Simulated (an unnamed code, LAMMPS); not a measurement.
# In in place of Ga at several sites of amorphous 59Ga2O3-41P2O5 (mol %) (128 atoms), part 2 of 3

Aim: make In in place of Ga at several sites of amorphous 59Ga2O3-41P2O5 (mol %) (128 atoms), relax each, and compare their energies.

unnamed code; Kohn-Sham DFT, PBE, PAW (set soft_1), plane waves.

The cell: 26 Ga, 18 P and 84 O. The quench rate of 100 K/ps is orders of magnitude faster than experiment. The network of bonds at the start is that of the classical potential that made the cell. Only the Γ point is sampled, in a cell whose shortest periodic width is 11 Å.

So far. Step 2 (Single point at the start): The r.m.s. force at the start is 1.0 eV/Å. Step 3 (Relaxation): The relaxation converged after 28 steps, 12.1 eV below its start, with a largest force component of 0.037 eV/Å.

### 4. Single point at the relaxed geometry

One more single point at the end of the walk gives the fuller output and checks the residual forces.

input.yaml

```yaml
crystal:
  lattice:
    - [11.45846, 0.0, 0.0]
    - [0.0, 11.45846, 0.0]
    - [0.0, 0.0, 11.45846]
  atoms:
    - { symbol: Ga, position: [0.93188, 0.63978, 0.54498] }
    - { symbol: Ga, position: [0.78028, 0.38576, 0.14206] }
    - { symbol: Ga, position: [0.5173, 0.78022, 0.77445] }
    - { symbol: Ga, position: [0.38452, 0.0944, 0.69535] }
    - { symbol: Ga, position: [0.73518, 0.89565, 0.80782] }
    - { symbol: Ga, position: [0.89662, 0.052, 0.00715] }
    [... 116 atom lines left out ...]
    - { symbol: O, position: [0.56131, 0.52355, 0.60234] }
    - { symbol: O, position: [0.76377, 0.77082, 0.10256] }
    - { symbol: O, position: [0.16355, 0.70398, 0.02963] }
    - { symbol: O, position: [0.60803, 0.10858, 0.99477] }
    - { symbol: O, position: [0.74448, 0.61609, 0.55076] }
    - { symbol: O, position: [0.773, 0.16276, 0.62948] }
kpoints:
  mp_grid: { grid: [1, 1, 1] }
hamiltonian:
  xc: pbe
  pseudopotentials: { kind: paw, paw: { folder: soft_1 } }
scf:
  occupations: { method: fixed }
output:
  forces: true
  stress: true
  populations: true
  dos:
    method: { smearing: { sigma: 0.1 } }
    de: 0.1
    projected: { site_lists: { Ga: [Ga], O: [O], P: [P] } }
  eigenvalues: true
  write_density: true
  write_potential: true
  volumetric_format: npy
  elf: true
```

Started as:

```bash
> dft run input.yaml --threads 8 --pin off --max-ram 15872MiB --backend cpu --events-out ev --progress --plain --runs-dir out
```

Numbers of over 12 decimals in the logs are rounded to 6 here.

Log:

```text
[...]
Crystal: 128 atoms, lattice volume = 1504.453 Å³
Basis set: ecut = 420 eV, 29423 PW (Γ), exchange–correlation on 160×160×160 points (8 copies of the dense FFT grid, shifted against one another)
Bands: 594, of which v1, the nominal top of the filled ones, is band 466 counted from 1 (465 counted from 0)
Symmetry: 1 space group operations
[...]
k-points: 1
[...]
SCF iter   1: F=—  HF=-159724.037592 eV  |F-HF|=—  |Δ(HF+E_count)|=         —  Δρ=1.27e-1  dr2=1.88e2  ethr=3.10e-3  ⟨swp⟩=5.0  Hψ=2242  notcnv=0  defer=125
[...]
SCF iter  14: F=-159662.774793 eV  HF=-159662.774793 eV  |F-HF|=1.20e-8  |Δ(HF+E_count)|=   2.44e-9  Δρ=1.06e-6  dr2=1.81e-8  ethr=1.07e-11  ⟨swp⟩=23.0  Hψ=6047  notcnv=0
SCF 1 converged in 14 iterations: F = -159662.774793 eV  dr2 = 1.81e-8
[...]
SCF converged after 14 iterations
Free energy (F): -159662.774793 eV
[...]
Internal energy: -159662.774793 eV  (E = F + TS)
E sigma→0 (E₀):  -159662.774793 eV
Fermi energy:    6.179543 eV
[...]
--- Forces (eV/Å), atoms counted from 1 ---
  atom   1  Ga     0.01651804     0.01513894     0.01966210
  atom   2  Ga    -0.01798209     0.01287698     0.00566642
  atom   3  Ga    -0.00462899    -0.02188432    -0.01186389
  atom   4  Ga     0.00728494    -0.01452777    -0.00066237
  atom   5  Ga     0.02951786     0.01486236    -0.00149492
  atom   6  Ga    -0.00679969     0.00729220     0.01783845
  atom   7  Ga     0.00163131     0.00218730    -0.00578319
  atom   8  Ga     0.00188787    -0.01764185    -0.00316946
  atom   9  Ga     0.00473323     0.01926757     0.00262961
  atom  10  Ga     0.00856226    -0.00298921     0.02536606
  atom  11  Ga    -0.02112355     0.01329100     0.02270018
  atom  12  Ga     0.01413932     0.00139536    -0.00217815
  atom  13  Ga    -0.00915844    -0.00001617    -0.01162606
  atom  14  Ga     0.00152395     0.00329021    -0.00979832
[...]
atom 127  O     -0.00601932     0.00205897     0.00127182
  atom 128  O     -0.01073381    -0.00445146    -0.00443915
  max |Σ_I F_I| component: 2.87e-5 eV/Å
--- Stress (GPa, compression-positive) ---
        4.555920      -0.748585      -0.417412
       -0.748584       3.135826      -0.732476
       -0.417412      -0.732476       1.119636
  P = ⅓ Tr σ = 2.9371 GPa (29.371 kbar)
--- Band table (eV) ---
[...]
--- Löwdin populations: 128 sites ---
  site symbol       q [e]
     0     Ga     11.8430
     1     Ga     11.8668
     2     Ga     11.9390
[...]
127      O      6.6660
  spilling = 0.008677 (of n_electrons = 932.000000)
```

Run time: 32 s. Hardware: 8 threads of Arm Neoverse V1, shared host; peak memory 2.5 GiB; 4.1 min of CPU time.

The run gave:

```yaml
free_energy: -159662.7748 eV
free_energy_per_atom: -1247.3654 eV/atom
scf_cycles: 14
pressure: 2.937 GPa
r_m_s_force_component: 0.00944 eV/Å
longest_force: 0.04107 eV/Å
fermi_energy: 6.18 eV
spacing_of_highest_filled_and_lowest_empty_level: 1.744 eV
spilling_of_the_projection: 0.008677
```

Löwdin charges by element and coordination (they lack the spilled electrons, 0.063 e an atom on average):

```
element  coordination  atoms  mean charge (e)  spread   least    most
     Ga           all     26             1.10  0.0309    1.06    1.17
     Ga             4      9             1.13  0.0233    1.10    1.17
     Ga             5     16             1.09  0.0245    1.06    1.16
     Ga             6      1             1.06       0    1.06    1.06
      O           all     84           -0.698  0.0207  -0.786  -0.650
      O             1      1           -0.786       0  -0.786  -0.786
      O             2     58           -0.703  0.0163  -0.739  -0.664
      O             3     23           -0.684  0.0149  -0.704  -0.650
      O             4      2           -0.669  0.0011  -0.670  -0.667
      P           all     18             2.11  0.0189    2.06    2.15
```

Density of states as counts of states in windows of 1 eV (from the Fermi level), total and the larger projections:

```csv
from (eV),to (eV),total,O p,Ga s,O s,Ga d
-14,-13,85.8,1.4,0.2,2.6,80.7
-13,-12,3.0,0.9,0.0,0.3,1.2
-12,-11,3.6,2.0,0.1,0.4,0.1
-11,-10,5.8,3.2,0.5,0.6,0.2
-10,-9,17.7,10.1,2.0,2.0,0.4
-9,-8,25.6,15.9,3.7,1.6,0.4
-8,-7,32.1,20.9,3.0,2.0,0.4
-7,-6,49.3,33.7,1.7,3.3,0.6
-6,-5,48.2,35.7,1.5,2.8,0.5
-5,-4,63.5,52.8,0.9,2.3,0.5
-4,-3,78.7,69.9,0.6,1.8,0.5
-3,-2,95.4,89.5,0.3,1.1,0.6
-2,-1,73.2,70.4,0.2,0.6,0.3
-1,0,8.0,7.7,0.0,0.1,0.0
0,1,1.3,1.3,0.0,0.0,0.0
1,2,2.0,0.2,1.1,0.5,0.0
2,3,1.8,0.4,0.7,0.3,0.0
3,4,13.0,2.7,5.7,2.0,0.0
4,5,25.6,5.7,11.3,2.8,0.0
```

With fixed occupations the program's Fermi level is the highest filled level; weight inside the gap is the broadening of levels at its edges.

Between -23 and -14 eV lie 341 more states.

The levels nearest the highest filled one (over half full), pooled over k-points and spins:

```csv
level less the highest filled one (eV),occupation
-1.15,2
-0.990,2
-0.950,2
-0.751,2
-0.204,2
0,2
1.74,0
2.89,0
3.23,0
3.31,0
3.55,0
3.64,0
```

ELF in the ac plane at fractional y = 0.293, with atoms of Ga and P and O within 0.2 Å of it. It is the smooth field of the valence electrons, not physical close to the nuclei.

Ten even steps from '0' (0.00) to '9' (0.85), each cell a mean:
```
34310598788421100000000011100012
11100697587323420111111477620001
00000268874126631122113799851000
00243112331024520122114899862000
04899841110001100111113798741000
16986884100000000000001244310000
15886873100111000000000000000000
02677631014675210134431000000000
00111100027998411588873000000000
00011001126898512785784000012100
00122111112565202798884002576410
00012110001110000378861015887520
11000111001100000012210024677411
87300134332000012210000013444446
99710488885100367863000013421588
89711696598202786896200013542698
98411488897203896797200001233479
42111135653101589983000000000124
01455310111000135410232100001110
15888851001232000026998511168972
37856982004788510169979721498786
26989951004799720169979721596698
00465201211466410037998510489884
12320158864221000001232100034442
```
Columns run along a (11.5 Å), rows up along c (11.5 Å). Atoms in or near the plane, at fractional coordinates: Ga at (0.26, 0.50), P at (0.02, 0.05), O at (0.11, 0.14), O at (0.24, 0.34), O at (0.66, 0.12), O at (0.61, 0.59), O at (0.90, 0.11), O at (0.25, 0.94), O at (0.13, 0.75), O at (0.52, 0.32).

Electrostatic potential energy in the ac plane at fractional y = 0.293, with atoms of Ga and P and O within 0.2 Å of it. With pseudopotentials it is smooth inside the atoms' cores, unlike the true potential.

Ten even steps from '0' (-34 eV) to '9' (13 eV), each cell a mean:
```
56789961027778999988889999999987
99999950027888999876788888999999
99999986578899998766678633799999
99999988889999998766678511699999
99975788888999999887888877899999
99610178889999999988899999999999
99610289999999988999999999999999
99977899999988888898899999999999
99999999999656778864589999999999
99999987778646888720058999999999
99999867886788889841279999999999
99999779997789999998899999999999
99999868996789999999999999878899
99999876667899999999999998522589
26999973268999987799999986100253
03888830028999830169999997301340
47877862158999820059999998766785
99877788888899975689999999999999
99877888888899999999999998999999
98522699988999999999767888887789
66200499999999999997202777841147
01223799999999999997202788840012
00168999998889999999868999986540
00379998787788999999999999999861
```
Columns run along a (11.5 Å; values clipped at the 3rd and 97th percentile), rows up along c (11.5 Å). Atoms in or near the plane, at fractional coordinates: Ga at (0.26, 0.50), P at (0.02, 0.05), O at (0.11, 0.14), O at (0.24, 0.34), O at (0.66, 0.12), O at (0.61, 0.59), O at (0.90, 0.11), O at (0.25, 0.94), O at (0.13, 0.75), O at (0.52, 0.32).

Between filled and empty levels lie 1.74 eV (at Γ alone); a semilocal functional tends to put such gaps too low. In a disordered cell it changes from sample to sample, and tail or defect levels can set it. Mean Löwdin charges: Ga +1.10, O -0.70, P +2.11 e (they miss 0.87 % of the electrons, so they add up to more than the cell's charge). The largest share in the top eV of filled states is O p (97 % of the projected weight), and in the lowest eV of empty states Ga s (53 % of the projected weight).

### 5. In on a site of Ga, site Ga23

The site has 4 bonded neighbours (O4) at 1.84 Å on average, by cutoffs that count no bonds between two metal atoms or like ions. The change is made in the relaxed cell and the atoms are relaxed again, with spin allowed.

input.yaml

```yaml
crystal:
  lattice:
    - [11.45846, 0.0, 0.0]
    - [0.0, 11.45846, 0.0]
    - [0.0, 0.0, 11.45846]
  atoms:
    [... atom lines 1 to 19 left out ...]
    - { symbol: Ga, position: [0.59956, 0.22248, 0.8771] }
    - { symbol: Ga, position: [0.26027, 0.28056, 0.50354] }
    - { symbol: Ga, position: [0.12198, 0.38142, 0.2766] }
    - { symbol: In, position: [0.30941, 0.18215, 0.24095], spin: 0.6 }
    - { symbol: Ga, position: [0.23804, 0.75062, 0.19284] }
    - { symbol: Ga, position: [0.08292, 0.84731, 0.98801] }
    - { symbol: Ga, position: [0.86662, 0.04973, 0.32878] }
    [... atom lines 27 to 128 left out ...]
magnetization:
  spin_polarized: true
kpoints:
  mp_grid: { grid: [1, 1, 1] }
hamiltonian:
  xc: pbe
  pseudopotentials: { kind: paw, paw: { folder: soft_1 } }
scf:
  occupations: { method: fermi_dirac, width: 0.025 }
  lower_state_search: "off"
output:
  forces: true
  eigenvalues: true
relax:
  f_tol: 0.05
  max_steps: 90
```

Log:

```text
[...]
Crystal: 128 atoms, lattice volume = 1504.453 Å³
Basis set: ecut = 420 eV, 29423 PW (Γ), exchange–correlation on 160×160×160 points (8 copies of the dense FFT grid, shifted against one another)
Bands: 596, of which v1, the nominal top of the filled ones, is band 466 counted from 1 (465 counted from 0)
Symmetry: 1 space group operations
[...]
k-points: 1
[...]
Starting moments: Σ|m| = 3 μB on 5 of 128 sites
[...]
SCF iter   1: F=—  HF=-161537.464510 eV  |F-HF|=—  |Δ(HF+E_count)|=         —  Δρ=6.59e-2 (↑6.24e-2 ↓6.59e-2)  dr2=1.96e2  dr2_m=1.26e0  M=0.000 μB ∫|m|=0.457 μB  β_m=0.30  ethr=3.10e-3  ⟨swp⟩=6.0  Hψ=5159  notcnv=0  defer=109
[...]
spin=Collinear: Resta preconditioning applied to the charge; magnetization (m = ρ↑ − ρ↓) channel mixes plain (no charge-response kernel on spin).
SCF iter   2: F=—  HF=-161496.946093 eV  |F-HF|=—  |Δ(HF+E_count)|=    4.05e1  Δρ=3.90e-2 (↑3.73e-2 ↓3.90e-2)  dr2=6.91e1  dr2_m=6.53e-1  M=0.000 μB ∫|m|=0.373 μB  β_m=0.30  ethr=3.10e-3  ⟨swp⟩=3.0  Hψ=2286  notcnv=0  defer=248
SCF iter   3: F=—  HF=-161476.967997 eV  |F-HF|=—  |Δ(HF+E_count)|=    2.00e1  Δρ=1.61e-2 (↑1.61e-2 ↓1.53e-2)  dr2=8.48e0  dr2_m=3.46e-1  M=0.000 μB ∫|m|=0.308 μB  β_m=0.30  ethr=3.10e-3  ⟨swp⟩=4.0  Hψ=1902  notcnv=0  defer=248
[...]
SCF iter   7: F=—  HF=-161474.333016 eV  |F-HF|=—  |Δ(HF+E_count)|=   3.38e-2  Δρ=1.57e-3 (↑1.56e-3 ↓1.57e-3)  dr2=9.37e-3  dr2_m=3.15e-2  M=0.000 μB ∫|m|=0.116 μB  β_m=0.30  ethr=6.24e-6  ⟨swp⟩=2.0  Hψ=2226  notcnv=0  defer=248
[...]
spin-set hold released at iteration 7 (site moments contracting): the magnetisation degrees of freedom join the quasi-Newton model from the next iteration; the mixer history was flushed
SCF iter   8: F=—  HF=-161474.339747 eV  |F-HF|=—  |Δ(HF+E_count)|=   6.73e-3  Δρ=1.17e-3 (↑1.16e-3 ↓1.17e-3)  dr2=4.63e-3  dr2_m=1.78e-2  M=0.000 μB ∫|m|=0.091 μB  β_m=0.65  ethr=1.01e-6  ⟨swp⟩=2.0  Hψ=1456  notcnv=0  defer=248
[...]
SCF iter  11: F=-161474.351154 eV  HF=-161474.351148 eV  |F-HF|=6.13e-6  |Δ(HF+E_count)|=   2.58e-5  Δρ=1.44e-5 (↑1.44e-5 ↓1.35e-5)  dr2=1.44e-5  dr2_m=3.44e-7  M=0.000 μB ∫|m|=0.001 μB  ethr=6.71e-9  ⟨swp⟩=15.0  Hψ=7706  notcnv=0
WARN: the starting moments were not kept: the SCF closed with an absolute magnetisation of 6.8e-4 μB, where they sum to 3 μB in size (5 sites). That is at most 0.1 of that sum. Measured as dr2_m measures the in/out step, that magnetisation stands 2.9e-8 eV from none, [...]
SCF 1 converged in 11 iterations: F = -161474.351154 eV  dr2 = 1.44e-5
[...]
relax step   1: F+E_penalty+E_count = -161474.35115444 eV  Δ(F+E_penalty+E_count) = +0.000e0 eV  max|allowed force component| = 4.455e0 eV/Å  Δτ_max = 0.0000 Å  (11 SCF iters, dr2 threshold 6.25e-5 eV, accepted)
[... from here on, the SCF cycles and remarks between the steps are left out ...]
relax step   2: F+E_penalty+E_count = -161475.96064661 eV  Δ(F+E_penalty+E_count) = -1.609e0 eV  max|allowed force component| = 1.140e0 eV/Å  Δτ_max = 0.1803 Å  (6 SCF iters, dr2 threshold 1.00e-4 eV, accepted)
relax step   3: F+E_penalty+E_count = -161476.14452772 eV  Δ(F+E_penalty+E_count) = -1.839e-1 eV  max|allowed force component| = 6.310e-1 eV/Å  Δτ_max = 0.2000 Å  (6 SCF iters, dr2 threshold 8.12e-5 eV, accepted)
relax step   4: F+E_penalty+E_count = -161476.24631421 eV  Δ(F+E_penalty+E_count) = -1.018e-1 eV  max|allowed force component| = 3.549e-1 eV/Å  Δτ_max = 0.0688 Å  (6 SCF iters, dr2 threshold 2.61e-5 eV, accepted)
relax step   5: F+E_penalty+E_count = -161476.12260219 eV  Δ(F+E_penalty+E_count) = +1.237e-1 eV  max|allowed force component| = 7.106e-1 eV/Å  Δτ_max = 0.2000 Å  (8 SCF iters, dr2 threshold 3.86e-5 eV, rejected (line search))
relax step   6: F+E_penalty+E_count = -161476.30293084 eV  Δ(F+E_penalty+E_count) = -5.662e-2 eV  max|allowed force component| = 4.331e-1 eV/Å  Δτ_max = 0.1000 Å  (11 SCF iters, accepted)
relax step   7: F+E_penalty+E_count = -161476.31091886 eV  Δ(F+E_penalty+E_count) = -7.988e-3 eV  max|allowed force component| = 2.870e-1 eV/Å  Δτ_max = 0.0237 Å  (6 SCF iters, dr2 threshold 5.93e-5 eV, accepted)
relax step   8: F+E_penalty+E_count = -161476.31066615 eV  Δ(F+E_penalty+E_count) = +2.527e-4 eV  max|allowed force component| = 3.837e-1 eV/Å  Δτ_max = 0.1500 Å  (7 SCF iters, dr2 threshold 3.62e-5 eV, rejected (line search))
relax step   9: F+E_penalty+E_count = -161476.33371310 eV  Δ(F+E_penalty+E_count) = -2.279e-2 eV  max|allowed force component| = 7.197e-2 eV/Å  Δτ_max = 0.0718 Å  (10 SCF iters, accepted)
relax step  10: F+E_penalty+E_count = -161476.33923551 eV  Δ(F+E_penalty+E_count) = -5.522e-3 eV  max|allowed force component| = 1.101e-1 eV/Å  Δτ_max = 0.0631 Å  (9 SCF iters, accepted)
relax step  11: F+E_penalty+E_count = -161476.34961886 eV  Δ(F+E_penalty+E_count) = -1.038e-2 eV  max|allowed force component| = 9.524e-2 eV/Å  Δτ_max = 0.0407 Å  (9 SCF iters, accepted)
relax step  12: F+E_penalty+E_count = -161476.35669564 eV  Δ(F+E_penalty+E_count) = -7.077e-3 eV  max|allowed force component| = 1.071e-1 eV/Å  Δτ_max = 0.0661 Å  (7 SCF iters, dr2 threshold 6.78e-6 eV, accepted)
relax step  13: F+E_penalty+E_count = -161476.36079713 eV  Δ(F+E_penalty+E_count) = -4.101e-3 eV  max|allowed force component| = 9.142e-2 eV/Å  Δτ_max = 0.0171 Å  (6 SCF iters, dr2 threshold 8.58e-6 eV, accepted)
relax step  14: F+E_penalty+E_count = -161476.33555232 eV  Δ(F+E_penalty+E_count) = +2.524e-2 eV  max|allowed force component| = 4.725e-1 eV/Å  Δτ_max = 0.0683 Å  (8 SCF iters, dr2 threshold 6.09e-6 eV, rejected (line search))
relax step  15: F+E_penalty+E_count = -161476.36607084 eV  Δ(F+E_penalty+E_count) = -5.274e-3 eV  max|allowed force component| = 7.604e-2 eV/Å  Δτ_max = 0.0327 Å  (9 SCF iters, accepted)
relax step  16: F+E_penalty+E_count = -161476.36647414 eV  Δ(F+E_penalty+E_count) = -4.033e-4 eV  max|allowed force component| = 8.143e-2 eV/Å  Δτ_max = 0.0160 Å  (6 SCF iters, dr2 threshold 4.00e-6 eV, accepted)
relax step  17: F+E_penalty+E_count = -161476.36743748 eV  Δ(F+E_penalty+E_count) = -9.633e-4 eV  max|allowed force component| = 7.424e-2 eV/Å  Δτ_max = 0.0117 Å  (6 SCF iters, dr2 threshold 4.59e-6 eV, accepted)
relax step  18: F+E_penalty+E_count = -161476.36756373 eV  Δ(F+E_penalty+E_count) = -1.263e-4 eV  max|allowed force component| = 7.620e-2 eV/Å  Δτ_max = 0.0098 Å  (6 SCF iters, dr2 threshold 4.58e-6 eV, accepted)
relax step  19: F+E_penalty+E_count = -161476.36844434 eV  Δ(F+E_penalty+E_count) = -8.806e-4 eV  max|allowed force component| = 2.840e-2 eV/Å  Δτ_max = 0.0046 Å  (5 SCF iters, dr2 threshold 4.83e-6 eV, accepted)
relax step  20: F+E_penalty+E_count = -161476.36844624 eV  Δ(F+E_penalty+E_count) = -1.903e-6 eV  max|allowed force component| = 2.859e-2 eV/Å  Δτ_max = 0.0000 Å  (4 SCF iters, accepted)
SCF converged after 4 iterations
Magnetization: 0.0000 μB (466.0000 up, 466.0000 down)
Absolute magnetization: 0.0000 μB (∫|ρ↑−ρ↓|, with the PAW one-centre terms)
[...]
Per-site moments (μB) at R_I (Å): [(1.9757478782282215e-11, 0.754190), (7.696900881306642e-11, 0.741212), (-3.225110686479135e-11, 0.769607), (7.390991474522276e-10, 0.775783), (1.876642756561116e-10, 0.778275), [...]
Free energy (F): -161476.368446 eV
[...]
Internal energy: -161476.368446 eV  (E = F + TS)
E sigma→0 (E₀):  -161476.368446 eV
Fermi energy:    7.098542 eV
[...]
Σ components = -161476.368446   (vs F -161476.368446, Δ=0.00e0)
--- Forces (eV/Å), atoms counted from 1 ---
  atom   1  Ga     0.00024837     0.00204119    -0.00780254
  atom   2  Ga    -0.02671903     0.00018715    -0.02480973
  atom   3  Ga    -0.00451627    -0.00194665     0.00309500
  atom   4  Ga     0.00650406    -0.01418414     0.00900285
[...]
atom 128  O      0.00371195     0.00198961    -0.00007187
  max |Σ_I F_I| component: 4.89e-5 eV/Å
--- Band table (eV) ---
[...]
--- Relaxed structure (20 steps of the walk, 17 accepted, 0 SCFs on fresh bases) ---
  F+E_penalty+E_count = -161476.36844624 eV   max|allowed force component| = 2.859e-2 eV/Å
  atoms:
    - { symbol: Ga, position: [0.932080, 0.645440, 0.558540] }
    - { symbol: Ga, position: [0.779297, 0.379694, 0.136863] }
    - { symbol: Ga, position: [0.505015, 0.795667, 0.780447] }
    - { symbol: Ga, position: [0.388518, 0.102672, 0.694458] }
[...]
- { symbol: O, position: [0.779230, 0.169931, 0.624360] }
```

Wall time 12 min (8 threads); peak memory 4.4 GiB.

The program notes that starting moments were not kept.

The relaxation converged after 20 steps, 2.02 eV below its start, with a largest force component of 0.029 eV/Å.

The surroundings of the In atom, after relaxation, nearest first, numbered as they follow in the input and with coordinates relative to it.

```csv
atom,x,y,z,distance (Å),bonds
In23,0.00,0.00,0.00,0.00,4
O74,-0.97,1.05,1.41,2.01,3
O79,-1.16,-1.52,-0.65,2.02,2
O65,1.04,0.27,-1.76,2.06,2
O68,0.75,-1.18,1.59,2.12,3
O72,-2.23,0.93,-0.89,2.58,2
O119,2.34,0.93,1.04,2.73,2
O112,0.99,2.72,0.12,2.90,2
Ga16,2.57,-0.94,1.47,3.11,5
P44,0.36,0.04,-3.11,3.13,4
```

The column of bonds counts only the pairs O-Ga within 2.50 Å, O-P within 2.02 Å, O-In within 2.43 Å; other neighbours, such as metal atoms beside each other in a compound, aren't counted, and periodic images can show an atom twice.

The largest move is 0.39 Å, by O65.

### 6. In on a site of Ga, site Ga17

The site has 6 bonded neighbours (O6) at 2.04 Å on average. 

Input and log are left out; they have the form of those shown for this kind of step.

Run time: 7.8 min. Hardware: 8 threads of Arm Neoverse V1, shared host; peak memory 4.4 GiB.

The relaxation converged after 12 steps, 1.29 eV below its start, with a largest force component of 0.032 eV/Å.

### 7. In on a site of Ga, site Ga14

The site has 5 bonded neighbours (O5) at 1.95 Å on average. 

Input and log are left out; they have the form of those shown for this kind of step.

Run time: 12 min. Hardware: 8 threads of Arm Neoverse V1, shared host; peak memory 4.4 GiB.

The relaxation converged after 18 steps, 1.53 eV below its start, with a largest force component of 0.031 eV/Å.

### 8. In on a site of Ga, site Ga19

The site has 4 bonded neighbours (O4) at 1.86 Å on average. 

Input and log are left out; they have the form of those shown for this kind of step.

Run time: 9.1 min. Hardware: 8 threads of Arm Neoverse V1, shared host; peak memory 4.4 GiB.

The relaxation converged after 14 steps, 2.33 eV below its start, with a largest force component of 0.031 eV/Å.

(Part 2 of 3 ends here.)

[Logs are printed without paths, hosts, clocks, repeated set-up lines and the standing remarks that a program may print on its own settings, such as how far it seeks lower states.]

[Hosts, paths, dates, database ids (printed as entryN), source tags and the programs' standing remarks are cut or masked in the printed files.]
